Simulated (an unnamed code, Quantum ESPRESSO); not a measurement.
# Work function of Y(0001), 4 layers, one monolayer of Ga on fcc sites, part 3 of 6

Wanted: work functions and the surface dipole of Y(0001), 4 layers, one monolayer of Ga on fcc sites at several levels, with their cost.

Quantum ESPRESSO 7.5; plane-wave DFT, PBE, GBRV ultrasoft pseudopotentials; geometry and cross-check by the unnamed code with PAW datasets.

So far. Step 4 (Potential by pp.x): The vacuum is flat to 1.8 meV/Å, so its level is well defined. Inside the slab the curve depends on the local part of the pseudopotentials; only the vacuum level has a meaning of its own. Step 5 (Macroscopic average): Where the running mean is not flat inside, average.x's window, rounded to the grid, doesn't match the spacings there.

## Step 6: Density by pp.x

The density shows how far the electrons spill into the vacuum.

File rho.in:

```
&inputpp
  prefix = 'scf'
  outdir = './out'
  filplot = 'rho.dat'
  plot_num = 0
/
```

On the command line:

```sh
OMP_NUM_THREADS=1 mpirun -n 4 pp.x -in rho.in > rho.out
```

Log:

```text
[banner, memory and clock lines left out]
Program POST-PROC v.7.5 starts

          URL

     ./out/scf.save/

     IMPORTANT: XC functional enforced from input :
     Exchange-correlation= PBE
                           (   1   4   3   4   0   0   0)
     Any further DFT definition will be discarded
     Please, verify this is what you really want

     negative rho (up, down):  3.029E-04 0.000E+00

     Adding external electric field

     Computed dipole along edir(3) :
        Dipole               -0.0958 Ry au,         -0.2436 Debye
        Dipole field         -0.0006 Ry au,

        Potential amp.        0.0561 Ry
        Total length         50.0724 bohr

     Calling punch_plot, plot_num =   0
     Writing data to file  rho.dat
     Message from routine chdens:
     namelist plot not found or invalid, exiting
```

This step gave:

```
electrons by integration : 63.00 e
```

The valence density, planar mean oscillates, so the rows of the table below give means over windows of 2.88 Å about each position, cut where the curve ends. Its maxima inside the range that stand out by 2 % of the span (Å: e/Å³): 8.3: 0.614, 11.2: 0.615, 14.0: 0.614, 17.0: 0.621, 19.1: 2.46. Its minima: 9.8: 0.103, 12.5: 0.100, 15.5: 0.0958, 18.1: 0.152.

Mean over planes. The valence density, planar mean by z; means over each step:

z (Å), valence density, planar mean (e/Å³) and a bar:
```
     1.44       0.00 
     4.32       0.00 
     7.20       0.23 ###########
    10.08       0.33 ###############
    12.96       0.33 ###############
    15.84       0.33 ###############
    18.72       0.66 ##############################
    21.60       0.01 
    24.48       0.00
```

Valence density in the ca plane at fractional y = 0.667, with atoms of Y within 0.2 Å of it. It is the smooth field of the valence electrons, not physical close to the nuclei.

Ten steps, logarithmic in the rise over the least value, from '0' (0.0 e/Å³) to '9' (2.9 e/Å³), each cell a mean:
```
33333333346775433333333333322100000000000000
33333333469998533333332222221100000000000000
33333333489899633333322222211000000000000000
33333333489899643333322222211000000000000000
33333333469998533333332222221100000000000000
33333333346776433333333333322100000000000000
33444333334443333344443344432100000000000000
33455433333333333345544445432100000000000000
33455433333333333355544445432100000000000000
33454433333433333345443344432100000000000000
```
Columns run along c (16.0 Å, from fractional 0.36 to 0.94 of the cell), rows up along a (3.6 Å). Atoms in or near the plane, at fractional coordinates: Y at (0.51, 0.67).

The density integrates to 63.000 electrons, as the 63 of the input ask.

## Step 7: Projected density of states

projwfc.x splits the states by atom and orbital; the spilling says how much the atomic basis misses.

File pdos.in:

```
&projwfc
  prefix = 'scf'
  outdir = './out'
  filpdos = 'pdos'
  Emin = -5.284
  Emax = 6.716
  DeltaE = 0.1
  ngauss = 0
  degauss = 0.01
/
```

On the command line:

```sh
OMP_NUM_THREADS=1 mpirun -n 4 projwfc.x -in pdos.in > pdos.out
```

Log:

```text
[banner, memory and clock lines left out]
Program PROJWFC v.7.5 starts

          URL

     ./out/scf.save/

     IMPORTANT: XC functional enforced from input :
     Exchange-correlation= PBE
                           (   1   4   3   4   0   0   0)
     Any further DFT definition will be discarded
     Please, verify this is what you really want

     negative rho (up, down):  3.029E-04 0.000E+00

     Adding external electric field

     Computed dipole along edir(3) :
        Dipole               -0.0958 Ry au,         -0.2436 Debye
        Dipole field         -0.0006 Ry au,

        Potential amp.        0.0561 Ry
        Total length         50.0724 bohr

     Gaussian broadening (read from input): ngauss,degauss=   0    0.010000

     Calling projwave ....
     one sub-group per band group will be used

     linear algebra parallelized on   4 procs

  Problem Sizes
  natomwfc =           64
  nx       =           32
  nbnd     =           38
  nkstot   =           20
  npwx     =         2462
  nkb      =           90

     Atomic states used for projection
     (read from pseudopotential files):

     state #   1: atom   1 (Y  ), wfc  1 (l=0 m= 1)
     state #   2: atom   1 (Y  ), wfc  2 (l=1 m= 1)
     state #   3: atom   1 (Y  ), wfc  2 (l=1 m= 2)
     state #   4: atom   1 (Y  ), wfc  2 (l=1 m= 3)
     state #   5: atom   1 (Y  ), wfc  3 (l=2 m= 1)
     state #   6: atom   1 (Y  ), wfc  3 (l=2 m= 2)
     state #   7: atom   1 (Y  ), wfc  3 (l=2 m= 3)
     state #   8: atom   1 (Y  ), wfc  3 (l=2 m= 4)
     state #   9: atom   1 (Y  ), wfc  3 (l=2 m= 5)
     state #  10: atom   1 (Y  ), wfc  4 (l=0 m= 1)
     state #  11: atom   1 (Y  ), wfc  5 (l=1 m= 1)
     state #  12: atom   1 (Y  ), wfc  5 (l=1 m= 2)
     state #  13: atom   1 (Y  ), wfc  5 (l=1 m= 3)
     state #  14: atom   2 (Y  ), wfc  1 (l=0 m= 1)
     state #  15: atom   2 (Y  ), wfc  2 (l=1 m= 1)
     state #  16: atom   2 (Y  ), wfc  2 (l=1 m= 2)
     state #  17: atom   2 (Y  ), wfc  2 (l=1 m= 3)
     state #  18: atom   2 (Y  ), wfc  3 (l=2 m= 1)
     state #  19: atom   2 (Y  ), wfc  3 (l=2 m= 2)
     state #  20: atom   2 (Y  ), wfc  3 (l=2 m= 3)
     state #  21: atom   2 (Y  ), wfc  3 (l=2 m= 4)
     state #  22: atom   2 (Y  ), wfc  3 (l=2 m= 5)
     state #  23: atom   2 (Y  ), wfc  4 (l=0 m= 1)
     state #  24: atom   2 (Y  ), wfc  5 (l=1 m= 1)
     state #  25: atom   2 (Y  ), wfc  5 (l=1 m= 2)
     state #  26: atom   2 (Y  ), wfc  5 (l=1 m= 3)
     state #  27: atom   3 (Y  ), wfc  1 (l=0 m= 1)
     state #  28: atom   3 (Y  ), wfc  2 (l=1 m= 1)
     state #  29: atom   3 (Y  ), wfc  2 (l=1 m= 2)
     state #  30: atom   3 (Y  ), wfc  2 (l=1 m= 3)
     state #  31: atom   3 (Y  ), wfc  3 (l=2 m= 1)
     state #  32: atom   3 (Y  ), wfc  3 (l=2 m= 2)
     state #  33: atom   3 (Y  ), wfc  3 (l=2 m= 3)
     state #  34: atom   3 (Y  ), wfc  3 (l=2 m= 4)
     state #  35: atom   3 (Y  ), wfc  3 (l=2 m= 5)
     state #  36: atom   3 (Y  ), wfc  4 (l=0 m= 1)
     state #  37: atom   3 (Y  ), wfc  5 (l=1 m= 1)
     state #  38: atom   3 (Y  ), wfc  5 (l=1 m= 2)
     state #  39: atom   3 (Y  ), wfc  5 (l=1 m= 3)
     state #  40: atom   4 (Y  ), wfc  1 (l=0 m= 1)
     state #  41: atom   4 (Y  ), wfc  2 (l=1 m= 1)
     state #  42: atom   4 (Y  ), wfc  2 (l=1 m= 2)
     state #  43: atom   4 (Y  ), wfc  2 (l=1 m= 3)
     state #  44: atom   4 (Y  ), wfc  3 (l=2 m= 1)
     state #  45: atom   4 (Y  ), wfc  3 (l=2 m= 2)
     state #  46: atom   4 (Y  ), wfc  3 (l=2 m= 3)
     state #  47: atom   4 (Y  ), wfc  3 (l=2 m= 4)
     state #  48: atom   4 (Y  ), wfc  3 (l=2 m= 5)
     state #  49: atom   4 (Y  ), wfc  4 (l=0 m= 1)
     state #  50: atom   4 (Y  ), wfc  5 (l=1 m= 1)
     state #  51: atom   4 (Y  ), wfc  5 (l=1 m= 2)
     state #  52: atom   4 (Y  ), wfc  5 (l=1 m= 3)
     state #  53: atom   5 (Ga ), wfc  1 (l=1 m= 1)
     state #  54: atom   5 (Ga ), wfc  1 (l=1 m= 2)
     state #  55: atom   5 (Ga ), wfc  1 (l=1 m= 3)
     state #  56: atom   5 (Ga ), wfc  2 (l=2 m= 1)
     state #  57: atom   5 (Ga ), wfc  2 (l=2 m= 2)
     state #  58: atom   5 (Ga ), wfc  2 (l=2 m= 3)
     state #  59: atom   5 (Ga ), wfc  2 (l=2 m= 4)
     state #  60: atom   5 (Ga ), wfc  2 (l=2 m= 5)
     state #  61: atom   5 (Ga ), wfc  3 (l=0 m= 1)
     state #  62: atom   5 (Ga ), wfc  4 (l=1 m= 1)
     state #  63: atom   5 (Ga ), wfc  4 (l=1 m= 2)
     state #  64: atom   5 (Ga ), wfc  4 (l=1 m= 3)

[... projections of each state ...]
Lowdin Charges:

     Atom #   1: total charge =  10.9793, s =  2.4140,
     Atom #   1: total charge =  10.9793, p =  6.7538, pz=  2.2081, px=  2.2729, py=  2.2729,
     Atom #   1: total charge =  10.9793, d =  1.8116, dz2=  0.2712, dxz=  0.3792, dyz=  0.3792, dx2-y2=  0.3910, dxy=  0.3910,
     Atom #   2: total charge =  11.0026, s =  2.2999,
     Atom #   2: total charge =  11.0026, p =  6.8316, pz=  2.2641, px=  2.2838, py=  2.2838,
     Atom #   2: total charge =  11.0026, d =  1.8711, dz2=  0.3975, dxz=  0.3655, dyz=  0.3655, dx2-y2=  0.3713, dxy=  0.3713,
     Atom #   3: total charge =  11.0164, s =  2.3113,
     Atom #   3: total charge =  11.0164, p =  6.8178, pz=  2.2609, px=  2.2784, py=  2.2784,
     Atom #   3: total charge =  11.0164, d =  1.8874, dz2=  0.4085, dxz=  0.3787, dyz=  0.3787, dx2-y2=  0.3607, dxy=  0.3607,
     Atom #   4: total charge =  11.3582, s =  2.3299,
     Atom #   4: total charge =  11.3582, p =  7.0404, pz=  2.3726, px=  2.3339, py=  2.3339,
     Atom #   4: total charge =  11.3582, d =  1.9879, dz2=  0.4412, dxz=  0.3557, dyz=  0.3557, dx2-y2=  0.4177, dxy=  0.4177,
     Atom #   5: total charge =  18.6018, s =  1.2542,
     Atom #   5: total charge =  18.6018, p =  7.3544, pz=  2.4353, px=  2.4595, py=  2.4596,
     Atom #   5: total charge =  18.6018, d =  9.9932, dz2=  1.9989, dxz=  1.9982, dyz=  1.9982, dx2-y2=  1.9990, dxy=  1.9990,
     Spilling Parameter:   0.0007
```

Numbers from this step:

```
spilling of the projection : 7.00e-4
```

Projected DOS an atom over height of the atomic layer and energy from the Fermi level. Columns are the atomic layers from the bottom up.

Values in states/eV, 22 rows by 5 columns, each cell a mean:
```
1.34 0.76 1.09 1.27 0.80
3.63 1.33 1.61 0.99 0.57
2.03 2.00 1.98 1.85 0.83
1.44 1.38 1.43 1.40 0.91
0.79 0.76 0.83 0.74 0.53
1.36 1.42 1.20 0.87 0.51
0.38 0.58 0.74 0.70 0.37
0.70 0.47 0.54 0.67 0.31
0.24 0.39 0.36 0.15 0.03
0.39 0.36 0.36 0.21 0.03
0.07 0.04 0.05 0.04 0.01
0.21 0.30 0.24 0.08 0.01
0.03 0.04 0.03 0.04 0.05
0.01 0.01 0.01 0.17 0.34
0.00 0.00 0.00 0.61 1.13
0.00 0.00 0.00 0.11 0.15
0.00 0.00 0.01 0.49 0.65
0.00 0.00 0.00 0.11 0.14
0.00 0.00 0.02 0.39 0.38
0.00 0.00 0.01 0.08 0.07
0.00 0.00 0.00 0.00 0.00
0.00 0.00 0.00 0.00 0.00
```
Columns: height of the atomic layer (Å) from 8.3 to 19.1 (not evenly spaced); rows upwards: energy from the Fermi level (eV) from -8.00 to 0.800.

The atomic orbitals miss 0.1 % of the occupied states; for empty states the projections can miss much more.

## Step 8: SCF with pw.x: open boundaries by the effective screening medium

Open boundaries by another road: assume_isolated = 'esm' with bc1, the slab centred on z = 0.

File esm.in:

```
&control
  prefix = 'esm'
  outdir = './out'
  pseudo_dir = './pseudo'
  calculation = 'scf'
  tprnfor = .true.
/
&system
  ibrav = 0
  nat = 5
  ntyp = 2
  ecutwfc = 40
  ecutrho = 200
  occupations = 'smearing'
  smearing = 'mv'
  degauss = 0.02
  assume_isolated = 'esm'
  esm_bc = 'bc1'
/
&electrons
  conv_thr = 1e-07
  mixing_beta = 0.4
  electron_maxstep = 120
  mixing_mode = 'local-TF'
/
ATOMIC_SPECIES
  Y   88.9058  y_pbe_v1.4.uspp.F.UPF
  Ga  69.7230  ga_pbe_v1.4.uspp.F.UPF
CELL_PARAMETERS angstrom
  3.64999999999238 0.00000000000000 0.00000000000000
  1.82499999999619 3.16099272380660 0.00000000000000
  0.00000000000000 0.00000000000000 27.60122500000000
ATOMIC_POSITIONS crystal
  Y   0.666666666667 0.666666666667 -0.196196964305
  Y   -0.000000000000 -0.000000000000 -0.092322045705
  Y   0.666666666667 0.666666666667 0.011419329214
  Y   -0.000000000000 -0.000000000000 0.116922518172
  Ga  0.333333333333 0.333333333333 0.196196964305
K_POINTS automatic
  6 6 1 0 0 0
```

On the command line:

```sh
OMP_NUM_THREADS=1 mpirun -n 4 pw.x -nk 2 -in esm.in > esm.out
```

Log:

```text
[banner, memory and clock lines left out]
Program PWSCF v.7.5 starts
[citation notice left out]

[...]
Message from routine setup:
[...]
bravais-lattice index     =            0
     lattice parameter (alat)  =       6.8975  a.u.
     unit-cell volume          =    2149.0243 (a.u.)^3
     number of atoms/cell      =            5
     number of atomic types    =            2
     number of electrons       =        63.00
     number of Kohn-Sham states=           38
     kinetic-energy cutoff     =      40.0000  Ry
     charge density cutoff     =     200.0000  Ry
     scf convergence threshold =      1.0E-07
     mixing beta               =       0.4000
     number of iterations used =            8  local-TF  mixing
     Exchange-correlation=  SLA  PW   PBX  PBC
                           (   1   4   3   4   0   0   0)

     Effective Screening Medium Method
     Boundary Conditions: Vacuum-Slab-Vacuum
     total charge in unit cell        =   0.0000
     grid points for fit at edges     =        4

[...]
PseudoPot. # 1 for Y  read from file:
     ./pseudo/y_pbe_v1.4.uspp.F.UPF
     Pseudo is Ultrasoft + core correction, Zval = 11.0
     Generated by new atomic code, or converted to UPF format
     Using radial grid of  885 points,  6 beta functions with:
                l(1) =   0
                l(2) =   0
                l(3) =   1
                l(4) =   1
                l(5) =   2
                l(6) =   2
     Q(r) pseudized with  8 coefficients,  rinner =    1.200   1.200   1.200
                                                       1.200   1.200

     PseudoPot. # 2 for Ga read from file:
     ./pseudo/ga_pbe_v1.4.uspp.F.UPF
     Pseudo is Ultrasoft + core correction, Zval = 19.0
     Generated by new atomic code, or converted to UPF format
     Using radial grid of  871 points,  6 beta functions with:
                l(1) =   0
                l(2) =   0
                l(3) =   1
                l(4) =   1
                l(5) =   2
                l(6) =   2
     Q(r) pseudized with  8 coefficients,  rinner =    1.250   1.250   1.250
                                                       1.250   1.250

     atomic species   valence    mass     pseudopotential
     Y                11.00    88.90580     Y ( 1.00)
     Ga               19.00    69.72300     Ga( 1.00)

      6 Sym. Ops. (no inversion) found

[...]
number of k points=     7  Marzari-Vanderbilt smearing, width (Ry)=  0.0200
[...]
Dense  grid:   102583 G-vectors     FFT dimensions: (  32,  32, 240)

     Smooth grid:    73219 G-vectors     FFT dimensions: (  27,  27, 216)

     Initial potential from superposition of free atoms

     starting charge      61.9821, renormalised to      63.0000

     negative rho (up, down):  1.791E-03 0.000E+00
     Starting wfcs are   64 randomized atomic wfcs

     Self-consistent Calculation

     iteration #  1     ecut=    40.00 Ry     beta= 0.40
     Davidson diagonalization with overlap
     c_bands:  2 eigenvalues not converged
     ethr =  1.00E-02,  avg # of iterations = 34.7

     negative rho (up, down):  1.180E+00 0.000E+00

     total energy              =    -437.25568922 Ry
     estimated scf accuracy    <    1930.20328979 Ry

     iteration #  2     ecut=    40.00 Ry     beta= 0.40
[...]
c_bands:  2 eigenvalues not converged
[...]
negative rho (up, down):  5.993E-01 0.000E+00

[...]
total energy              =    -324.58356035 Ry
     estimated scf accuracy    <    7343.62633476 Ry

     iteration #  3     ecut=    40.00 Ry     beta= 0.40
[...]
c_bands:  1 eigenvalues not converged
[...]
negative rho (up, down):  1.537E+00 0.000E+00

[...]
total energy              =    -755.28239136 Ry
     estimated scf accuracy    <     894.80212881 Ry

     iteration #  4     ecut=    40.00 Ry     beta= 0.40
[...]
negative rho (up, down):  1.359E+00 0.000E+00

[...]
total energy              =    -784.30611182 Ry
     estimated scf accuracy    <     264.84651794 Ry

     iteration #  5     ecut=    40.00 Ry     beta= 0.40
[...]
c_bands:  1 eigenvalues not converged
[...]
negative rho (up, down):  1.077E+00 0.000E+00

[...]
total energy              =    -788.64780852 Ry
     estimated scf accuracy    <     121.48655160 Ry

     iteration #  6     ecut=    40.00 Ry     beta= 0.40
[...]
negative rho (up, down):  1.276E+00 0.000E+00

[...]
total energy              =    -790.83616107 Ry
     estimated scf accuracy    <     113.65314817 Ry

[...]
iteration #115     ecut=    40.00 Ry     beta= 0.40
[...]
negative rho (up, down):  2.988E-04 0.000E+00

[...]
total energy              =    -786.51900601 Ry
     estimated scf accuracy    <       0.00000031 Ry

     iteration #116     ecut=    40.00 Ry     beta= 0.40
[...]
negative rho (up, down):  3.045E-04 0.000E+00

[...]
total energy              =    -786.51893830 Ry
     estimated scf accuracy    <       0.00000021 Ry

     iteration #117     ecut=    40.00 Ry     beta= 0.40
[...]
negative rho (up, down):  3.079E-04 0.000E+00

[...]
total energy              =    -786.51893974 Ry
     estimated scf accuracy    <       0.00000016 Ry

     iteration #118     ecut=    40.00 Ry     beta= 0.40
[...]
negative rho (up, down):  3.041E-04 0.000E+00

[...]
End of self-consistent calculation

          k = 0.0000 0.0000 0.0000 (  9063 PWs)   bands (ev):

   -98.1299 -98.1138 -98.1138 -46.8857 -46.3970 -46.3374 -46.2962 -26.9593
   -26.6556 -26.6556 -26.5904 -26.3802 -26.2074 -26.2074 -26.1726 -26.1245
   -26.1245 -26.0956 -26.0956 -18.4697 -18.4491 -18.4491 -18.4348 -18.4348
   -10.7286  -8.0426  -7.2794  -6.3576  -5.7529  -3.5652  -3.2438  -2.9464
    -2.5035  -2.1561  -2.1330  -2.0160  -1.9991  -1.9502

          k = 0.0000 0.1925 0.0000 (  9124 PWs)   bands (ev):

   -98.1298 -98.1141 -98.1139 -46.8772 -46.3868 -46.3295 -46.2886 -26.9418
   -26.7501 -26.6771 -26.5609 -26.3988 -26.2779 -26.2325 -26.2325 -26.1865
   -26.1535 -26.1452 -26.1142 -18.4643 -18.4523 -18.4484 -18.4367 -18.4261
   -10.3583  -7.5009  -6.7733  -5.8619  -5.2371  -3.6345  -3.5375  -3.2891
    -2.8488  -2.7769  -2.5249  -2.2533  -1.9575  -1.7012

[...]
the Fermi energy is    -3.7034 ev

!    total energy              =    -786.51896132 Ry
     estimated scf accuracy    <       0.00000003 Ry
     smearing contrib. (-TS)   =      -0.00324463 Ry
     internal energy E=F+TS    =    -786.51571669 Ry

     The total energy is F=E-TS. E is the sum of the following terms:
     one-electron contribution =   10107.23313235 Ry
     hartree contribution      =   -5066.94856380 Ry
     xc contribution           =    -157.64244092 Ry
     ewald contribution        =   -5669.15784432 Ry

     convergence has been achieved in 118 iterations

     negative rho (up, down):  3.041E-04 0.000E+00

     Forces acting on atoms (cartesian axes, Ry/au):

     atom    1 type  1   force =     0.00000000    0.00000000    0.00662764
     atom    2 type  1   force =     0.00000000    0.00000000   -0.00566324
     atom    3 type  1   force =    -0.00000000   -0.00000000   -0.00025233
     atom    4 type  1   force =     0.00000000    0.00000000   -0.00005028
     atom    5 type  2   force =     0.00000000    0.00000000   -0.00126719

     Total force =     0.008813     Total SCF correction =     0.001083
     SCF correction compared to forces is large: reduce conv_thr to get better values

[...]
```

Numbers from this step:

```
Fermi energy                                                   : -3.703 eV
vacuum line at the lower end of the cell, over the Fermi level : 3.317 eV
vacuum line at the upper end of the cell, over the Fermi level : 4.090 eV
```

The potential energy, planar mean oscillates, so the rows of the table below give means over windows of 2.88 Å about each position, cut where the curve ends. Its maxima inside the range that stand out by 2 % of the span (Å: eV): -4.0: 0.928, -1.1: 0.721, 1.7: 0.882, 4.5: -0.982. Its minima: -5.4: -20.4, -2.5: -20.0, 0.3: -20.1, 3.2: -19.9, 5.4: -7.87.

Electrostatic potential energy of an electron; zero at the Fermi level. Potential energy, planar mean against z; means over each step:

z (Å), potential energy, planar mean (eV) and a bar from the least value:
```
   -12.36        3.3 ############################
    -9.48        3.3 ############################
    -6.60       -4.7 #######
    -3.72       -7.4 
    -0.84       -7.5 
     2.04       -7.1 #
     4.92       -5.0 #######
     7.80        3.7 #############################
    10.68        4.1 ##############################
    13.56        4.1 ##############################
```

The vacuum levels are read from the outermost 0.7 Å of the cell on either side.

The run needed 118 iterations to bring the estimated error under 1e-07 Ry; the largest force on any atom, held or free, is 0.17 eV/Å.

The upper level is 4.090 eV against 4.101 eV from the periodic run.

(Continued in part 4 of 6.)

[Logs are printed without paths, hosts, clocks, repeated set-up lines and the standing remarks that a program may print on its own settings, such as how far it seeks lower states.]

[Hosts, paths, dates, database ids (printed as entryN), source tags and the programs' standing remarks are cut or masked in the printed files.]

[Maps of the electrostatic potential energy from the unnamed code leave out the sawtooth potential of an applied field or a dipole correction, so their vacuum need not be flat; planar profiles and work functions include it.]
